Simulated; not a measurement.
## One crystal, many levels of theory: GeH6CBr3N (CH3NH3GeBr3)

Aim: the gap of GeH6CBr3N (CH3NH3GeBr3) at several levels of theory on one structure, with the time that each takes.

Method: density functionals, hybrids and G0W0, plane waves, PAW.

The structure was built from a prototype and need not be the compound's stable phase.

## 1. Set-up

The cell holds 12 atoms: 1 C, 1 N, 6 H, 1 Ge and 3 Br. Cell: a = 5.559 Å, b = 5.657 Å, c = 5.550 Å, α = 91.0°, β = 89.9°, γ = 82.4°. It derives from Br3C1Ge1H6N1.

The structure was relaxed with PBEsol-D3(BJ). The runs that relaxed it are not among those shown.

The logs state that the PAW files were generated under PBE.

## 2. PBEsol on the 4×4×4 mesh

Levels along a band path and on the mesh show where this functional puts the band edges.

This step: DFT, PBEsol, plane waves, PAW; PAW set soft_1.

File input.yaml:

```yaml
crystal:
  lattice:
    - [5.5467969221, 0.3702694348, 0.0049253558]
    - [0.3702694348, 5.6450359083, -0.046829508]
    - [0.0049253558, -0.046829508, 5.5495500431]
  atoms:
    - { symbol: C, position: [0.9290273899, 0.9115766737, 1.002304231] }
    - { symbol: "N", position: [0.082932378, 0.1051282868, -0.0021496463] }
    - { symbol: H, position: [1.0472006063, 0.7401270702, 1.0007242073] }
    - { symbol: H, position: [0.192228908, 1.0925891574, 0.8439182886] }
    - { symbol: H, position: [0.81193204, -0.0760669468, 0.842588036] }
    - { symbol: H, position: [-0.0238869375, 0.2701527467, -0.0014611858] }
    - { symbol: H, position: [0.8177735738, -0.0694615116, 0.1667816348] }
    - { symbol: H, position: [0.1960831932, 1.0992905295, 0.1481715727] }
    - { symbol: Ge, position: [0.5122581063, 0.510998608, 0.479648026] }
    - { symbol: Br, position: [0.5190301639, 0.4745762345, 0.018859772] }
    - { symbol: Br, position: [0.4382141512, -0.0289307855, 0.4965308816] }
    - { symbol: Br, position: [-0.0332405306, 0.4691841807, 0.5037707734] }
kpoints:
  mp_grid: { grid: [4, 4, 4] }
  band_path:
    path:
      - [[0.0, 0.0, 0.0], [0.5, 0.0, 0.0], [0.5, 0.5, 0.0], [0.0, 0.0, 0.0], [0.5, 0.5, 0.5], [0.5, 0.0, 0.0]]
      - [[0.5, 0.5, 0.0], [0.5, 0.5, 0.5]]
    npoints: 10
hamiltonian:
  xc: pbesol
  pseudopotentials: { kind: paw, paw: { folder: soft_1 }, xc_functional: pbe }
scf:
  occupations: { method: fermi_dirac, width: 0.02 }
  n_extra_bands: 8
output:
  eigenvalues: true
  forces: true
  stress: true
  write_density: true
  write_potential: true
  elf: true
  volumetric_format: npy
```

The run is started by

```sh
$ dft run input.yaml --threads 2 --pin off --max-ram 92160MiB --backend cuda --events-out ev --progress --plain --runs-dir out --devices 1 --max-vram 13GiB
```

Numbers of over 12 decimals in the logs are rounded to 6 here.

The program printed:

```text
scf.n_extra_bands = 8 over 25 filled bands (N_el = 50.0): the run solves 33 bands
GPUs: using 1 of 1 available (devices: 1).
Engine: dft, x86_64-unknown-linux-gnu
Pseudopotentials: kind: paw
Pseudopotential: C, paw, valence charge 4, recommended cutoff 420 eV (normal), soft_1/C.paw
Pseudopotential: N, paw, valence charge 5, recommended cutoff 420 eV (normal), soft_1/N.paw
Pseudopotential: H, paw, valence charge 1, recommended cutoff 420 eV (normal), soft_1/H.paw
Pseudopotential: Ge, paw, valence charge 14, recommended cutoff 420 eV (normal), soft_1/Ge.paw
Pseudopotential: Br, paw, valence charge 7, recommended cutoff 420 eV (normal), soft_1/Br.paw
Functional definition: PBEsol
  exchange = pbesol_x
  correlation = pbesol_c
device memory: the entry about to start is reckoned to put 2.3 GiB on a device that reports 70.6 GiB free (of which the cap on the GPU budget leaves the run 13.0 GiB)
GPU FFT provider: cuFFT
GPU libraries: cuBLAS 13.8.2, cuFFT 12.4.0, cuSOLVER 12.3.4
Crystal: 12 atoms, lattice volume = 172.993 Å³
Basis set: ecut = 420 eV, 3385 PW (Γ), exchange–correlation on 80×80×80 points (8 copies of the dense FFT grid, shifted against one another)
Bands: 33, of which v1, the nominal top of the filled ones, is band 25 counted from 1 (24 counted from 0)
Symmetry: 1 space group operations
Space group: P1 (ITA 1), of the structure as read, at distance tolerance 5.6e-5 Å
k-points: 36 of 64 (time reversal used)
Non-local potential: C, projectors of the file, l = 0: 2, l = 1: 2, l = 2: 1
Non-local potential: N, projectors of the file, l = 0: 2, l = 1: 2, l = 2: 1
Non-local potential: H, projectors of the file, l = 0: 2, l = 1: 1
Non-local potential: Ge, projectors of the file, l = 0: 2, l = 1: 2, l = 2: 3, l = 3: 1
Non-local potential: Br, projectors of the file, l = 0: 2, l = 1: 2, l = 2: 2
PAW form: soft (Blöchl's): semilocal exchange-correlation on the pseudo side does not see the compensation charge
PAW frozen core: C, regenerated for the run's functional, and the local potential with it (the file was generated under x = pbe(κ = 0.804, μ = 0.219515), c = pbe(β = 0.066725))
PAW frozen core: N, regenerated for the run's functional, and the local potential with it (the file was generated under x = pbe(κ = 0.804, μ = 0.219515), c = pbe(β = 0.066725))
PAW frozen core: Ge, regenerated for the run's functional, and the local potential with it (the file was generated under x = pbe(κ = 0.804, μ = 0.219515), c = pbe(β = 0.066725))
PAW frozen core: Br, regenerated for the run's functional, and the local potential with it (the file was generated under x = pbe(κ = 0.804, μ = 0.219515), c = pbe(β = 0.066725))
PAW one-centre angular grid: C, 110 points (default); XC on 64 Gauss nodes
PAW one-centre angular grid: N, 110 points (default); XC on 64 Gauss nodes
PAW one-centre angular grid: H, 110 points (default); XC on 64 Gauss nodes
PAW one-centre angular grid: Ge, 590 points (default); XC on 64 Gauss nodes
PAW one-centre angular grid: Br, 110 points (default); XC on 64 Gauss nodes
Initial density: superposition of atomic densities (chi_scale 0.1, normalization cell), built separately for each of the 2 bonded fragments (scf.initial_density.interfragment_charge_transfer: auto; true builds it for the cell as a whole; a typed value also counts as a typed key of the start: scf.initial_density.chi_scale says what that changes, if anything)
Initial wavefunctions: pseudopotential atomic-orbital guess
GPU buffer pool allocated for 64000 grid points (all kernels)
GPU transforms: local potential and band sums: pruned to the plane-wave sphere, on 40×40×40
Functional: x = pbesol(κ = 0.804, μ = 0.123457), c = pbesol(β = 0.046)
SCF iter   1: F=—  HF=-13190.470731 eV  |F-HF|=—  |Δ(HF+E_count)|=         —  Δρ=7.24e-2  dr2=9.26e0  ethr=3.10e-3  ⟨swp⟩=6.7  Hψ=5516  notcnv=0
preconditioner: auto → Resta (q_TF=auto, 2.218 Å⁻¹)  ε∞=3.2  [insulator: Δε(μ)=0.898 eV  Ē_g=11.728 eV  σ=0.020 eV  W_gap=1.00  n_scr=26 (ndim 8)  ℏωp=17.4 eV  f_vac=0.008  D(μ)=0.00/eV (n_scr^D=0)  ε∞_Penn≈3.2]
SCF iter   2: F=—  HF=-13187.860879 eV  |F-HF|=—  |Δ(HF+E_count)|=    2.61e0  Δρ=3.31e-2  dr2=1.50e0  ethr=3.10e-3  ⟨swp⟩=3.0  Hψ=2731  notcnv=0  defer=111
SCF iter   3: F=—  HF=-13187.389324 eV  |F-HF|=—  |Δ(HF+E_count)|=   4.72e-1  Δρ=8.52e-3  dr2=1.17e-1  ethr=3.00e-3  ⟨swp⟩=2.0  Hψ=2048  notcnv=0  defer=111
SCF iter   4: F=—  HF=-13187.378233 eV  |F-HF|=—  |Δ(HF+E_count)|=   1.11e-2  Δρ=2.28e-3  dr2=8.10e-3  ethr=2.35e-4  ⟨swp⟩=3.0  Hψ=2706  notcnv=0  defer=111
SCF iter   5: F=—  HF=-13187.380616 eV  |F-HF|=—  |Δ(HF+E_count)|=   2.38e-3  Δρ=9.26e-4  dr2=1.46e-3  ethr=1.62e-5  ⟨swp⟩=2.0  Hψ=2154  notcnv=0  defer=111
SCF iter   6: F=—  HF=-13187.382390 eV  |F-HF|=—  |Δ(HF+E_count)|=   1.77e-3  Δρ=2.48e-4  dr2=1.31e-4  ethr=2.93e-6  ⟨swp⟩=2.0  Hψ=2155  notcnv=0  defer=111
SCF iter   7: F=—  HF=-13187.382574 eV  |F-HF|=—  |Δ(HF+E_count)|=   1.85e-4  Δρ=1.07e-4  dr2=2.34e-5  ethr=2.62e-7  ⟨swp⟩=2.0  Hψ=1799  notcnv=0  defer=111
SCF iter   8: F=—  HF=-13187.382477 eV  |F-HF|=—  |Δ(HF+E_count)|=   9.69e-5  Δρ=2.93e-5  dr2=1.86e-6  ethr=4.68e-8  ⟨swp⟩=2.0  Hψ=1801  notcnv=0  defer=111
SCF iter   9: F=—  HF=-13187.382479 eV  |F-HF|=—  |Δ(HF+E_count)|=   2.01e-6  Δρ=7.02e-6  dr2=1.32e-7  ethr=3.71e-9  ⟨swp⟩=2.0  Hψ=1800  notcnv=0  defer=111
SCF iter  10: F=-13187.382480 eV  HF=-13187.382480 eV  |F-HF|=1.19e-8  |Δ(HF+E_count)|=   1.85e-7  Δρ=2.17e-6  dr2=1.14e-8  ethr=2.00e-10  ⟨swp⟩=19.8  Hψ=11174  notcnv=0
SCF 1 converged in 10 iterations: F = -13187.382480 eV  dr2 = 1.14e-8
[...]
device memory: the entry about to start is reckoned to put 1.5 GiB on a device that reports 65.4 GiB free (of which the cap on the GPU budget leaves the run 13.0 GiB)
NSCF: frozen V_eff on 62 k-points
SCF converged after 10 iterations
Free energy (F): -13187.382480 eV
Harris-Foulkes:  -13187.382480 eV  (|F-HF|=1.19e-8)
Internal energy: -13187.382480 eV  (E = F + TS)
E sigma→0 (E₀):  -13187.382480 eV
Fermi energy:    4.118271 eV
--- Per-component energies (eV) ---
  E_band       = -370.906899
  E_kinetic    = 785.112683
  E_local      = -3987.406400  (includes V_loc(G=0)·N_el)
  E_nonlocal   = 431.586226
  E_hartree    = 1659.221282
  E_xc         = -812.666602
  E_vxc        = -591.168039  (∫ρ·V_xc dr)
  E_paw        = -8995.324952  (= ΣΔE_a)
  E_vpaw       = -327.469633  (= ΣTr[D̂ρ^β])
  E_aug_tail   = -0.005165  (compensation charges beyond the density's cutoff)
  E_ewald      = -2269.143500
  E_core_change = 1.243950  (= ΣΔE_core)
  E_smearing   = -0.000000  (= −TS)
  E_closure    = -0.000000  (closes the sum)
  Σ components = -13187.382480   (vs F -13187.382480, Δ=0.00e0)
--- Forces (eV/Å), atoms counted from 1 ---
  atom   1  C     -0.00181668     0.00598595    -0.00479619
  atom   2  N     -0.00356475    -0.00496311     0.01781908
  atom   3  H     -0.00011392     0.00173036     0.00029736
  atom   4  H      0.00837337     0.00022360    -0.01205286
  atom   5  H      0.00413753    -0.00039198     0.00547858
  atom   6  H      0.00081625    -0.00297194    -0.00103578
  atom   7  H     -0.00305266    -0.00068261     0.00326734
  atom   8  H     -0.00628823     0.00136740    -0.00469181
  atom   9  Ge    -0.00716569    -0.00440083     0.00685453
  atom  10  Br     0.00045979     0.00172525    -0.00453510
  atom  11  Br     0.00920930    -0.00419761    -0.00428929
  atom  12  Br    -0.00100863     0.00658176    -0.00231493
  max |Σ_I F_I| component: 1.43e-5 eV/Å
--- Stress (GPa, compression-positive) ---
        1.045258       0.006302      -0.019528
        0.006302       1.015874      -0.010980
       -0.019528      -0.010980       1.027915
  P = ⅓ Tr σ = 1.0297 GPa (10.297 kbar)
--- Band table (eV; the first three rows and the last of 36) ---
  k-point 0: bands = [... 21 lower, 1.2096, 1.2449, 1.3468, 1.5879, 6.9263, 7.5647, 8.0837, 8.3083, ... 4 higher]
  k-point 1: bands = [... 21 lower, 1.0378, 1.1322, 1.5311, 1.5601, 7.1484, 7.4657, 7.5456, 8.3805, ... 4 higher]
  k-point 2: bands = [... 21 lower, 1.0456, 1.3568, 1.5014, 2.0258, 5.5443, 7.4194, 8.4558, 8.5423, ... 4 higher]
  k-point 35: bands = [... 21 lower, 1.5013, 1.7605, 1.7802, 3.6015, 4.6350, 4.7779, 5.0362, 8.1379, ... 4 higher]
```

Run time: 11 s. Hardware: 1 × NVIDIA H100 80GB HBM3 (shared by 6 runs) with 2 threads of AMD EPYC 7R13 (Zen 3), shared host; peak memory 1 GiB; 7.7 s of CPU time.

Numbers from this step:

```yaml
pressure: 1.030 GPa
filled_bands: 25
gap: 1.033 eV
valence_top_at: R
conduction_bottom_at: R
least_direct_gap: 1.033 eV
```

Over mesh and path the gap is 1.033 eV, direct, at k = (0.500, 0.500, 0.500).

## 3. PBEsol+SOC on the 4×4×4 mesh

This run has two-component orbitals with spin-orbit coupling.

This step: DFT, PBEsol with spin-orbit coupling, plane waves, PAW; PAW set soft_1.

input.yaml: that of step 2 with these lines changed.

```diff
@@ -21,12 +21,13 @@
   band_path:
-    path:
-      - [[0.0, 0.0, 0.0], [0.5, 0.0, 0.0], [0.5, 0.5, 0.0], [0.0, 0.0, 0.0], [0.5, 0.5, 0.5], [0.5, 0.0, 0.0]]
-      - [[0.5, 0.5, 0.0], [0.5, 0.5, 0.5]]
-    npoints: 10
+    path: [[0.0, 0.0, 0.0], [0.5, 0.0, 0.0], [0.5, 0.5, 0.0], [0.5, 0.5, 0.5]]
+    npoints: 1
 hamiltonian:
   xc: pbesol
-  pseudopotentials: { kind: paw, paw: { folder: soft_1 }, xc_functional: pbe }
+  pseudopotentials: { kind: paw_fr, paw: { folder: soft_1 }, xc_functional: pbe }
 scf:
   occupations: { method: fermi_dirac, width: 0.02 }
-  n_extra_bands: 8
+  n_extra_bands: 16
+magnetization:
+  noncollinear: true
+  spin_orbit: true
 output:
@@ -35,5 +36 @@
   stress: true
-  write_density: true
-  write_potential: true
-  elf: true
-  volumetric_format: npy
```

The program printed:

```text
[...]
GPUs: using 1 of 1 available (devices: 1).
[...]
non-collinear run that drives no moment, with spin-orbit: no starting moment large enough to seed its density (crystal.atoms[].spin), no starting occupations that ask for one, no magnetisation constraint and no magnetic field, so the semilocal B_xc is pinned to zero
[...]
GPU FFT provider: cuFFT
GPU libraries: cuBLAS 13.8.2, cuFFT 12.4.0, cuSOLVER 12.3.4
Crystal: 12 atoms, lattice volume = 172.993 Å³
Basis set: ecut = 420 eV, 3385 PW (Γ), exchange–correlation on 80×80×80 points (8 copies of the dense FFT grid, shifted against one another)
Bands: 66, of which v1, the nominal top of the filled ones, is band 50 counted from 1 (49 counted from 0)
Symmetry: 1 space group operations + 1 with time reversal
[...]
k-points: 36 of 64 (time reversal used)
[...]
atom   8  H     -0.00575308     0.00153188    -0.00402003
  atom   9  Ge    -0.00862139    -0.00621543     0.00777456
  atom  10  Br     0.00089252     0.00169012    -0.00549085
  atom  11  Br     0.00890748    -0.00217969    -0.00429223
  atom  12  Br     0.00042228     0.00644636    -0.00226918
  max |Σ_I F_I| component: 4.74e-5 eV/Å
--- Stress (GPa, compression-positive) ---
        1.056588       0.005384      -0.019104
        0.005384       1.027109      -0.010568
       -0.019104      -0.010568       1.039660
  P = ⅓ Tr σ = 1.0411 GPa (10.411 kbar)
--- Band table (eV; the first three rows and the last of 36) ---
  k-point 0: bands = [... 46 lower, 1.4349, 1.4349, 1.6668, 1.6668, 6.9253, 6.9253, 7.5627, 7.5627, ... 12 higher]
  k-point 1: bands = [... 46 lower, 1.4182, 1.5597, 1.6592, 1.6860, 7.1126, 7.1802, 7.4406, 7.4802, ... 12 higher]
  k-point 2: bands = [... 46 lower, 1.5548, 1.5548, 2.0560, 2.0560, 5.5463, 5.5463, 7.4205, 7.4205, ... 12 higher]
  k-point 35: bands = [... 46 lower, 1.8776, 1.8776, 3.6205, 3.6205, 4.6099, 4.6099, 4.7985, 4.7985, ... 12 higher]
[key lines of the parts left out:]
SCF converged after 10 iterations
Magnetization: |M| = 0.0000 μB,  M = (+0.0000, +0.0000, +0.0000) μB
Free energy (F): -13188.531563 eV
Fermi energy:    4.115206 eV
```

Elapsed: 12 s, on 1 × NVIDIA H100 80GB HBM3 (shared by 6 runs) with 2 threads; peak memory 1 GiB.

This step gave:

```
pressure             : 1.041 GPa
gap                  : 0.9894 eV
valence top at       : R
conduction bottom at : R
least direct gap     : 0.9894 eV
```

Over mesh and listed points the gap is 0.989 eV, direct, at k = (0.500, 0.500, 0.500). PBEsol+SOC against PBEsol: 0.989 − 1.033 = −0.044 eV, with the same mesh, set of files (read in its fully relativistic form for the spin-orbit run) and cutoff, and both edges at the same k points. The spin-orbit run sees mesh and listed points alone, so its gap is an upper bound: the coupling can move an edge off these points, the more so as this crystal has no centre of inversion, and the change over the zone, its sign included where it is small, is not known.

## 4. HSE06 on the 4×4×4 mesh

HSE06 mixes in a quarter of exact exchange at short range.

This step: DFT, HSE06, plane waves, PAW; PAW set soft_1.

input.yaml: that of step 3 with these lines changed.

```diff
@@ -24,13 +24,8 @@
 hamiltonian:
-  xc: pbesol
-  pseudopotentials: { kind: paw_fr, paw: { folder: soft_1 }, xc_functional: pbe }
+  xc: hse06
+  pseudopotentials: { kind: paw, paw: { folder: soft_1 } }
 scf:
-  occupations: { method: fermi_dirac, width: 0.02 }
-  n_extra_bands: 16
-magnetization:
-  noncollinear: true
-  spin_orbit: true
+  occupations: { method: fixed }
+  n_extra_bands: 8
 output:
   eigenvalues: true
-  forces: true
-  stress: true
```

The program printed:

```text
[...]
GPUs: using 1 of 1 available (devices: 1).
[...]
davidson cushion auto → on  (no smearing: the cushion is to keep the highest requested band from converging to the state above it; pin scf.eigensolver.cushion to override)
[...]
GPU FFT provider: cuFFT
GPU libraries: cuBLAS 13.8.2, cuFFT 12.4.0, cuSOLVER 12.3.4
Crystal: 12 atoms, lattice volume = 172.993 Å³
Basis set: ecut = 420 eV, 3385 PW (Γ)
[...]
E sigma→0 (E₀):  -13386.434745 eV
Fermi energy:    3.384838 eV
[...]
--- Band table (eV; the first three rows and the last of 36) ---
  k-point 0: bands = [... 21 lower, 0.4478, 0.5105, 0.6117, 0.8658, 7.5423, 8.1911, 8.6833, 8.9219, ... 4 higher]
  k-point 1: bands = [... 21 lower, 0.2801, 0.3877, 0.8180, 0.8953, 7.7211, 8.0501, 8.2063, 9.0147, ... 4 higher]
  k-point 2: bands = [... 21 lower, 0.2592, 0.5913, 0.7762, 1.5713, 5.9909, 8.0148, 9.1289, 9.2322, ... 4 higher]
  k-point 35: bands = [... 21 lower, 0.7585, 1.0254, 1.0540, 3.3848, 5.0462, 5.1919, 5.4710, 8.7936, ... 4 higher]
[key lines of the parts left out:]
Free energy (F): -13386.434745 eV
```

The job ended after 50 s (1 × NVIDIA H100 80GB HBM3 (shared by 6 runs) with 2 threads; peak memory 1.7 GiB; 56 s of CPU time).

Numbers from this step:

| Quantity | Value |
| --- | --- |
| gap | 1.661 eV |
| valence top at | R |
| conduction bottom at | R |
| least direct gap | 1.661 eV |
| exact-exchange fraction | 0.25 |

Over mesh and listed points the gap is 1.661 eV, direct, at k = (0.500, 0.500, 0.500). HSE06 against PBEsol: 1.661 − 1.033 = +0.628 eV, with the same mesh, files and cutoff, and both edges at the same k points.

## 5. HSE06+SOC on the 2×2×2 mesh

This step: DFT, HSE06 with spin-orbit coupling, plane waves, PAW; PAW set soft_1.

input.yaml: that of step 4 with these lines changed.

```diff
@@ -19,3 +19,3 @@
 kpoints:
-  mp_grid: { grid: [4, 4, 4] }
+  mp_grid: { grid: [2, 2, 2] }
   band_path:
@@ -25,7 +25,14 @@
   xc: hse06
-  pseudopotentials: { kind: paw, paw: { folder: soft_1 } }
+  pseudopotentials: { kind: paw_fr, paw: { folder: soft_1 } }
 scf:
-  occupations: { method: fixed }
-  n_extra_bands: 8
+  occupations: { method: fermi_dirac, width: 0.02 }
+  n_extra_bands: 16
+magnetization:
+  noncollinear: true
+  spin_orbit: true
 output:
   eigenvalues: true
+  write_density: true
+  write_potential: true
+  elf: true
+  volumetric_format: npy
```

The program printed:

```text
[...]
exact exchange: scf.exx.singularity resolves to wigner_seitz, which cuts the screened interaction at the faces of the exchange supercell's Wigner-Seitz cell, so that each pair interacts once, at the shortest of its separations (the periodic images that this leaves out come, for a point-like exchange hole, to about 0.002 eV on a filled level). The cut falls within the interaction's reach, and what an exchange supercel [...]
[...]
--- Band table (eV; the first three rows and the last of 8) ---
  k-point 0: bands = [... 46 lower, 0.7589, 0.7589, 0.9963, 0.9963, 7.5565, 7.5565, 8.1704, 8.1704, ... 12 higher]
  k-point 1: bands = [... 46 lower, 0.8711, 0.8711, 1.5538, 1.5538, 6.0228, 6.0228, 7.9967, 7.9967, ... 12 higher]
  k-point 2: bands = [... 46 lower, 0.6625, 0.6625, 1.4377, 1.4377, 6.2421, 6.2421, 8.0333, 8.0333, ... 12 higher]
  k-point 7: bands = [... 46 lower, 1.2007, 1.2007, 3.2940, 3.2940, 5.0402, 5.0402, 5.2413, 5.2413, ... 12 higher]
[key lines of the parts left out:]
Magnetization: |M| = 0.0000 μB,  M = (+0.0000, +0.0000, +0.0000) μB
Free energy (F): -13383.023755 eV
Fermi energy:    4.167064 eV
```

The job ended after 32 s (1 × NVIDIA H100 80GB HBM3 (shared by 6 runs) with 2 threads; peak memory 1.6 GiB; 31 s of CPU time).

This step gave:

| Item | Value |
| --- | --- |
| gap | 1.746 eV |
| valence top at | R |
| conduction bottom at | R |
| least direct gap | 1.746 eV |
| exact-exchange fraction | 0.25 |

Over mesh and listed points the gap is 1.746 eV, direct, at k = (0.500, 0.500, 0.500). HSE06+SOC against HSE06: 1.746 − 1.661 = +0.085 eV. The runs also differ in mesh (4×4×4 and 2×2×2), so how much of this comes from spin-orbit coupling alone is not known. The spin-orbit run sees mesh and listed points alone, so its gap is an upper bound: the coupling can move an edge off these points, the more so as this crystal has no centre of inversion, and the change over the zone, its sign included where it is small, is not known.

[end of part 1 of 2]

[Paths, hosts, dates, memory and timing lines, banners, echoed tables and standing remarks are left out of the program output.]

[Logs are printed without paths, hosts, clocks, repeated set-up lines and the standing remarks that a program may print on its own settings, such as how far it seeks lower states.]

[Runs of the session that timed out or met a known fault of the program may be left out.]

[Cells called generated may have been cut or substituted from an entry of the Crystallography Open Database or the Materials Project.]

[Hosts, paths, dates, database ids (printed as entryN), source tags and the programs' standing remarks are cut or masked in the printed files.]

[Where an RPA ε∞ is given, it is that of the G0W0 mesh and is not shown converged in it. Names of k-points follow the symmetry that the program found, which can be lower than the space group named. Band edges on a path are those of the sampled points; other points can move an edge, and change direct to indirect where valleys lie close.]

[Hybrid gaps are those of their k-mesh and are not shown converged in it.]
